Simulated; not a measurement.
# What NaGeCl3 (model cell, started as cubic perovskite with Ge in the octahedra) distorts into, part 2 of 2

Which phase does NaGeCl3 (model cell, started as cubic perovskite with Ge in the octahedra) fall into along its unstable mode, and how much energy does it gain?

DFT PBEsol, scalar-relativistic, plane waves, PAW; PAW set soft_1.

So far, highest frequency on the path or at a solved wavevector (cm⁻¹): step 2 (phonons on a q mesh) 269. Also lowest frequency on the path (cm⁻¹): step 2 -89.5.

The structure was built from a prototype and need not be the compound's stable phase.

**6. Relaxation from the frozen mode**

Starting from the lowest point found, all atoms and the cell are let go, so that strain and other modes of the same symmetry can join in.

input.yaml reads:

```yaml
crystal:
  lattice:
    - [5.1274103071, 5.1274103071, 0.0]
    - [5.1274103071, 0.0, 5.1274103071]
    - [5.1274103071, 0.0, -5.1274103071]
  atoms:
    - { symbol: Na, position: [-0.1170181367, 0.5585090683, 0.5585090683] }
    - { symbol: Na, position: [0.1170181367, -0.0585090683, 0.9414909317] }
    - { symbol: Ge, position: [0.5, 0.25, 0.75] }
    - { symbol: Ge, position: [0.5, 0.75, 0.25] }
    - { symbol: Cl, position: [0.5, -0.0109948767, 0.9890051233] }
    - { symbol: Cl, position: [0.5, 0.5109948767, 0.5109948767] }
    - { symbol: Cl, position: [0.0, 0.5, 0.0] }
    - { symbol: Cl, position: [0.0, 0.0, 0.5] }
    - { symbol: Cl, position: [0.5, -0.0109948767, 0.5109948767] }
    - { symbol: Cl, position: [0.5, 0.5109948767, -0.0109948767] }
kpoints:
  mp_grid: { grid: [10, 10, 10] }
hamiltonian:
  xc: pbesol
  pseudopotentials: { kind: paw, paw: { folder: soft_1 }, xc_functional: pbe }
scf:
  occupations: { method: fixed }
output:
  forces: true
  stress: true
  eigenvalues: true
relax:
  adjacent_minimum: "off"
  f_tol: 0.002
  max_steps: 120
  cell: { stress_tol: 0.03 }
```

Launch:

```bash
$ dft run input.yaml --threads 8 --pin off --max-ram 16384MiB --backend cpu --events-out ev --progress --plain --runs-dir out
```

Numbers of over 12 decimals in the logs are rounded to 6 here.

What it wrote:

```text
[...]
Crystal: 10 atoms, lattice volume = 269.603 Å³
Basis set: ecut = 420 eV, 5209 PW (Γ), exchange–correlation on 100×100×100 points (8 copies of the dense FFT grid, shifted against one another)
Bands: 54, of which v1, the nominal top of the filled ones, is band 44 counted from 1 (43 counted from 0)
Symmetry: 16 space group operations
[...]
k-points: 102 of 1000
[...]
SCF iter   1: F=—  HF=-17837.477232 eV  |F-HF|=—  |Δ(HF+E_count)|=         —  Δρ=5.08e-2  dr2=6.52e0  ethr=3.10e-3  ⟨swp⟩=5.0  Hψ=19476  notcnv=0  defer=737
[...]
SCF iter  10: F=-17834.498176 eV  HF=-17834.498176 eV  |F-HF|=3.92e-8  |Δ(HF+E_count)|=   2.97e-7  Δρ=3.23e-6  dr2=3.96e-8  ethr=1.14e-10  ⟨swp⟩=18.2  Hψ=35392  notcnv=0
the search or the solves at the SCF's close seem to have found levels that the self-consistency loop had missed (the run counts 1). By its estimate they hold under 1e-12 electrons; where the run keeps them, the occupations were computed again with them
SCF 1 converged in 10 iterations: F = -17834.498176 eV  dr2 = 3.96e-8
[...]
relax step   1: F+E_penalty+E_count = -17834.49817576 eV  Δ(F+E_penalty+E_count) = +0.000e0 eV  max|allowed force component| = 1.897e-1 eV/Å  Δτ_max = 0.0000 Å  P = +0.370 GPa  Ω = 269.603 Å³  (10 SCF iters, dr2 threshold 1.00e-7 eV, accepted)
Crystal: 10 atoms, lattice volume = 274.027 Å³
Basis set: ecut = 420 eV, 5329 PW (Γ), exchange–correlation on 100×100×100 points (8 copies of the dense FFT grid, shifted against one another)
[...]
iter 1 solved again at ethr=7.55e-5 eV; its pass at ethr=3.10e-3 eV (dr2=6.64e-2 eV) is discarded
[...]
SCF iter   8: F=-17834.530419 eV  HF=-17834.530418 eV  |F-HF|=9.48e-8  |Δ(HF+E_count)|=   7.85e-8  Δρ=2.68e-6  dr2=3.19e-8  ethr=1.14e-9  ⟨swp⟩=14.6  Hψ=31304  notcnv=0
SCF 2 converged in 8 iterations: F = -17834.530419 eV  dr2 = 3.19e-8
relax step   2: F+E_penalty+E_count = -17834.53041856 eV  Δ(F+E_penalty+E_count) = -3.224e-2 eV  max|allowed force component| = 1.608e-1 eV/Å  Δτ_max = 0.0869 Å  P = -0.049 GPa  Ω = 274.027 Å³  energy of the carried Pulay correction = -2.515e-4 eV  (8 SCF iters, dr2 threshold 1.00e-6 eV, accepted)
Crystal: 10 atoms, lattice volume = 278.077 Å³
Basis set: ecut = 420 eV, 5473 PW (Γ), exchange–correlation on 100×100×100 points (8 copies of the dense FFT grid, shifted against one another)
[...]
SCF iter   8: F=-17834.581013 eV  HF=-17834.581013 eV  |F-HF|=1.30e-7  |Δ(HF+E_count)|=   2.80e-6  Δρ=6.58e-6  dr2=1.73e-7  ethr=1.14e-9  ⟨swp⟩=15.6  Hψ=33312  notcnv=0
SCF 3 converged in 8 iterations: F = -17834.581013 eV  dr2 = 1.73e-7
relax step   3: F+E_penalty+E_count = -17834.58101265 eV  Δ(F+E_penalty+E_count) = -5.059e-2 eV  max|allowed force component| = 1.700e-2 eV/Å  Δτ_max = 0.1958 Å  P = -0.029 GPa  Ω = 278.077 Å³  energy of the carried Pulay correction = -4.783e-4 eV  (8 SCF iters, dr2 threshold 1.00e-6 eV, accepted)
[...]
relax step   4: F+E_penalty+E_count = -17834.58277064 eV  Δ(F+E_penalty+E_count) = -1.758e-3 eV  max|allowed force component| = 1.097e-2 eV/Å  Δτ_max = 0.0191 Å  P = -0.000 GPa  Ω = 278.069 Å³  energy of the carried Pulay correction = -4.778e-4 eV  (6 SCF iters, dr2 threshold 2.44e-7 eV, accepted)
[...]
relax step   5: F+E_penalty+E_count = -17834.58303005 eV  Δ(F+E_penalty+E_count) = -2.594e-4 eV  max|allowed force component| = 4.050e-3 eV/Å  Δτ_max = 0.0121 Å  P = -0.007 GPa  Ω = 278.007 Å³  energy of the carried Pulay correction = -4.744e-4 eV  (7 SCF iters, dr2 threshold 1.36e-8 eV, accepted)
[...]
relax step   6: F+E_penalty+E_count = -17834.58305255 eV  Δ(F+E_penalty+E_count) = -2.250e-5 eV  max|allowed force component| = 4.177e-4 eV/Å  Δτ_max = 0.0027 Å  P = +0.000 GPa  Ω = 277.985 Å³  energy of the carried Pulay correction = -4.732e-4 eV  (6 SCF iters, dr2 threshold 1.03e-9 eV, accepted)
[...]
SCF iter   7: F=-17834.583525 eV  HF=-17834.583525 eV  |F-HF|=4.00e-11  |Δ(HF+E_count)|=  2.80e-10  Δρ=2.97e-8  dr2=3.74e-12  ethr=1.00e-12  ⟨swp⟩=17.3  Hψ=33201  notcnv=0
SCF 7 converged in 7 iterations: F = -17834.583525 eV  dr2 = 3.74e-12
relax step   7: F+E_penalty+E_count = -17834.58352466 eV  Δ(F+E_penalty+E_count) = -4.721e-4 eV  max|allowed force component| = 4.180e-4 eV/Å  Δτ_max = 0.0000 Å  P = +0.001 GPa  Ω = 277.985 Å³  stress off target by 1.71e-3 GPa  SCF on the basis re-selected at this cell (its energy is not comparable with the rows above)  (7 SCF iters)
basis re-selected at this cell: Δ(F+E_penalty+E_count) = -4.721e-4 eV, ΔP = +0.000 GPa vs the last step (what re-selecting the basis moved, of the pressure what is left beyond the Pulay correction that the steps carried, after the strain that the cell walked since its last selection, with what the two solves' SCF thresholds leave and, on support functions, any second-order correction that the steps lacked; it is no m [...]
SCF converged after 7 iterations
Free energy (F): -17834.583525 eV
[...]
Internal energy: -17834.583525 eV  (E = F + TS)
E sigma→0 (E₀):  -17834.583525 eV
Fermi energy:    3.722382 eV
[...]
--- Forces (eV/Å), atoms counted from 1 ---
  atom   1  Na    -0.00000000    -0.00039248    -0.00000000
  atom   2  Na     0.00000000     0.00039248     0.00000000
  atom   3  Ge    -0.00000000    -0.00000000     0.00000000
  atom   4  Ge    -0.00000000    -0.00000000     0.00000000
  atom   5  Cl    -0.00041803    -0.00000000    -0.00000000
  atom   6  Cl     0.00041803     0.00000000     0.00000000
  atom   7  Cl     0.00000000     0.00000000    -0.00000000
  atom   8  Cl     0.00000000    -0.00000000     0.00000000
  atom   9  Cl    -0.00000000    -0.00000000    -0.00041803
  atom  10  Cl     0.00000000     0.00000000     0.00041803
  max |Σ_I F_I| component: 4.34e-19 eV/Å
--- Stress (GPa, compression-positive) ---
        0.000008      -0.000000      -0.000000
       -0.000000       0.001710      -0.000000
       -0.000000      -0.000000       0.000008
  P = ⅓ Tr σ = 0.0006 GPa (0.006 kbar)
--- Band table (eV; the first three rows and the last of 102) ---
  k-point 0: bands = [... 40 lower, 0.7724, 1.0050, 1.0050, 3.7224, 4.4547, 4.4547, 4.4851, 5.5661, ... 6 higher]
  k-point 1: bands = [... 40 lower, 0.7454, 0.9712, 0.9829, 3.3617, 4.5921, 4.6053, 4.8283, 5.6422, ... 6 higher]
  k-point 2: bands = [... 40 lower, 0.6827, 0.8942, 0.9285, 2.7850, 4.9648, 4.9700, 5.3995, 5.8598, ... 6 higher]
  k-point 101: bands = [... 40 lower, 0.2422, 0.7657, 1.6606, 2.4888, 5.0276, 5.0276, 5.5261, 7.2367, ... 6 higher]
--- Relaxed structure (6 steps of the walk, 6 accepted, 1 SCFs on fresh bases) ---
  F+E_penalty+E_count = -17834.58352466 eV   max|allowed force component| = 4.180e-4 eV/Å   (the final SCF, on the basis selected at the relaxed cell)
  cell:  # Å, volume = 277.9854 Å³
    - [5.180705, 5.178623, 0]
    - [5.180705, 0, 5.180705]
    - [5.180705, 0, -5.180705]
  atoms:
    - { symbol: Na, position: [-0.174073, 0.587037, 0.587037] }
    - { symbol: Na, position: [0.174073, -0.087037, 0.912963] }
    - { symbol: Ge, position: [0.5, 0.250000, 0.750000] }
    - { symbol: Ge, position: [0.5, 0.750000, 0.250000] }
    - { symbol: Cl, position: [0.5, -0.016145, 0.983855] }
    - { symbol: Cl, position: [0.5, 0.516145, 0.516145] }
    - { symbol: Cl, position: [5.413176233857345e-19, 0.500000, 0.0] }
    - { symbol: Cl, position: [5.413176233857346e-19, 0.0, 0.500000] }
    - { symbol: Cl, position: [0.5, -0.016145, 0.516145] }
    - { symbol: Cl, position: [0.5, 0.516145, -0.016145] }
```

Wall time 88 s (8 threads of Arm Neoverse V1, shared host); peak memory 1.7 GiB; 12 min of CPU time.

The steps of the relaxation:

| step | energy less that of the first step (eV) | largest force component (eV/Å) | pressure (GPa) | volume (Å³) |
| --- | --- | --- | --- | --- |
| 1 | 0.0000 | 0.1897 | 0.37 | 269.60 |
| 2 | -0.0322 | 0.1608 | -0.05 | 274.03 |
| 3 | -0.0828 | 0.0170 | -0.03 | 278.08 |
| 4 | -0.0846 | 0.0110 | 0.00 | 278.07 |
| 5 | -0.0849 | 0.0040 | -0.01 | 278.01 |
| 6 | -0.0849 | 0.0004 | 0.00 | 277.99 |
| 7* | -0.0853 | 0.0004 | 0.00 | 277.99 |

Relaxation steps marked * repeat the geometry before them on a plane-wave basis chosen anew for their cell, so energy and pressure can jump there.

Forces are held to the 16 operations that the run works with; a distortion that breaks them can't arise in this run.

| conventional cell, symmetrised | before | after | change |
| --- | --- | --- | --- |
| a (Å) | 7.251 | 7.327 | +1.0 % |
| b (Å) | 7.251 | 7.327 | +1.0 % |
| c (Å) | 10.255 | 10.357 | +1.0 % |
| volume (Å³/atom) | 26.96 | 27.80 | +3.1 % |

The atoms that moved most (Å, as changes of fractional coordinates times the final cell):

| atom | dx | dy | dz | length |
| --- | --- | --- | --- | --- |
| Na2 | 0.000 | 0.295 | 0.000 | 0.295 |
| Na1 | 0.000 | -0.295 | 0.000 | 0.295 |
| Cl5 | -0.053 | 0.000 | 0.000 | 0.053 |
| Cl6 | 0.053 | 0.000 | 0.000 | 0.053 |
| Cl9 | 0.000 | 0.000 | -0.053 | 0.053 |
| Cl10 | 0.000 | 0.000 | 0.053 | 0.053 |

This step gave:

* pressure: 5.76e-4 GPa
* gap on the k-mesh: 0.7324 eV
* volume per atom: 27.80 Å³

The distorted start has space group I4/mmm; the relaxation ends in I4/mmm.

**7. The new phase in its own primitive cell**

The relaxed structure is symmetrised, reduced to its primitive cell and relaxed tightly, as its phonons need.

input.yaml reads:

```yaml
crystal:
  lattice:
    - [-3.6633114374, 3.6633114374, 5.1786230023]
    - [3.6633114374, -3.6633114374, 5.1786230023]
    - [3.6633114374, 3.6633114374, -5.1786230023]
  atoms:
    - { symbol: Na, position: [0.3370365607, 0.3370365607, 0.0] }
    - { symbol: Na, position: [0.6629634393, 0.6629634393, 0.0] }
    - { symbol: Ge, position: [0.5, 0.0, 0.5] }
    - { symbol: Ge, position: [0.0, 0.5, 0.5] }
    - { symbol: Cl, position: [0.7338554344, 0.2661445656, 0.0] }
    - { symbol: Cl, position: [0.2661445656, 0.7338554344, 0.0] }
    - { symbol: Cl, position: [0.75, 0.25, 0.5] }
    - { symbol: Cl, position: [0.25, 0.75, 0.5] }
    - { symbol: Cl, position: [0.2661445656, 0.2661445656, 0.5322891311] }
    - { symbol: Cl, position: [0.7338554344, 0.7338554344, 0.4677108689] }
kpoints:
  mp_grid: { grid: [8, 8, 8] }
hamiltonian:
  xc: pbesol
  pseudopotentials: { kind: paw, paw: { folder: soft_1 }, xc_functional: pbe }
scf:
  occupations: { method: fixed }
output:
  forces: true
  stress: true
  eigenvalues: true
relax:
  adjacent_minimum: "off"
  f_tol: 0.001
  max_steps: 60
  cell: { stress_tol: 0.01 }
```

What it wrote:

```text
[...]
Crystal: 10 atoms, lattice volume = 277.985 Å³
Basis set: ecut = 420 eV, 5521 PW (Γ), exchange–correlation on 100×100×100 points (8 copies of the dense FFT grid, shifted against one another)
Bands: 54, of which v1, the nominal top of the filled ones, is band 44 counted from 1 (43 counted from 0)
Symmetry: 16 space group operations
[...]
k-points: 59 of 512
[...]
- { symbol: Ge, position: [0.500000, 0.0, 0.500000] }
    - { symbol: Ge, position: [0.0, 0.500000, 0.500000] }
    - { symbol: Cl, position: [0.733855, 0.266145, 0.0] }
    - { symbol: Cl, position: [0.266145, 0.733855, 0.0] }
    - { symbol: Cl, position: [0.750000, 0.250000, 0.500000] }
    - { symbol: Cl, position: [0.250000, 0.750000, 0.500000] }
    - { symbol: Cl, position: [0.266144565575, 0.266144565575, 0.53228913115] }
    - { symbol: Cl, position: [0.733855, 0.733855, 0.467711] }
[key lines of the parts left out:]
SCF converged after 7 iterations
Free energy (F): -17834.583455 eV
Fermi energy:    3.722387 eV
P = ⅓ Tr σ = 0.0013 GPa (0.013 kbar)
```

The job ended after 18 s (8 threads; peak memory 1.4 GiB; 2.3 min of CPU time).

Little changed from the start: no atom moved by 0.005 Å and no cell edge by 0.1 %.

This step gave:

| Item | Value |
| --- | --- |
| pressure | 0.001309 GPa |
| gap on the k-mesh | 0.7323 eV |
| direct gap on mesh | 0.7323 eV |

The largest force component left is 0.40 meV/Å and the pressure is 0.001 GPa, within the tolerances set. The cell now holds 27.80 Å³/atom.

**8. Summary of results**

| Property | Result |
| --- | --- |
| unstable mode of the parent | q = (-0.5, -0.5, -0.5), 84i cm⁻¹ |
| depth at the lowest point sampled | 18.1 meV/atom |
| largest atomic shift at that point | 0.6 Å |
| space group reached (within 0.01 Å) | I4/mmm |
| energy gained over the parent (first relaxation, on the mesh of the frozen mode) | 26.6 meV/atom |
| volume per atom, phase reached | 27.8 Å³ |
| gap on the k-mesh, phase reached | 0.732 eV |

Along this mode the structure falls into I4/mmm, 26.6 meV/atom below the parent. At the parent's cell the well is 18.08 meV/atom deep on the steps tried, with its lowest point at a shift of 0.6 Å. That is the last step tried, so the steps alone don't bracket the bottom of the well. Relaxing atoms and cell changes the gain by +8.53 meV/atom against the lowest step (energies at zero smearing). The modes of the phase reached were not computed on this path. Of the 6 patterns followed to their end from this parent, this one ends 61.6 meV/atom above the lowest, Imma. Each path keeps the symmetry of its pattern, so a lower phase may lie along a pattern not tried. The PAW files were made for PBE and serve the other functionals too. The starting cell was built on a prototype and not taken from a measurement, so the phase need not exist.

[Logs are printed without paths, hosts, clocks, repeated set-up lines and the standing remarks that a program may print on its own settings, such as how far it seeks lower states.]

[Hosts, paths, dates, database ids (printed as entryN), source tags and the programs' standing remarks are cut or masked in the printed files.]
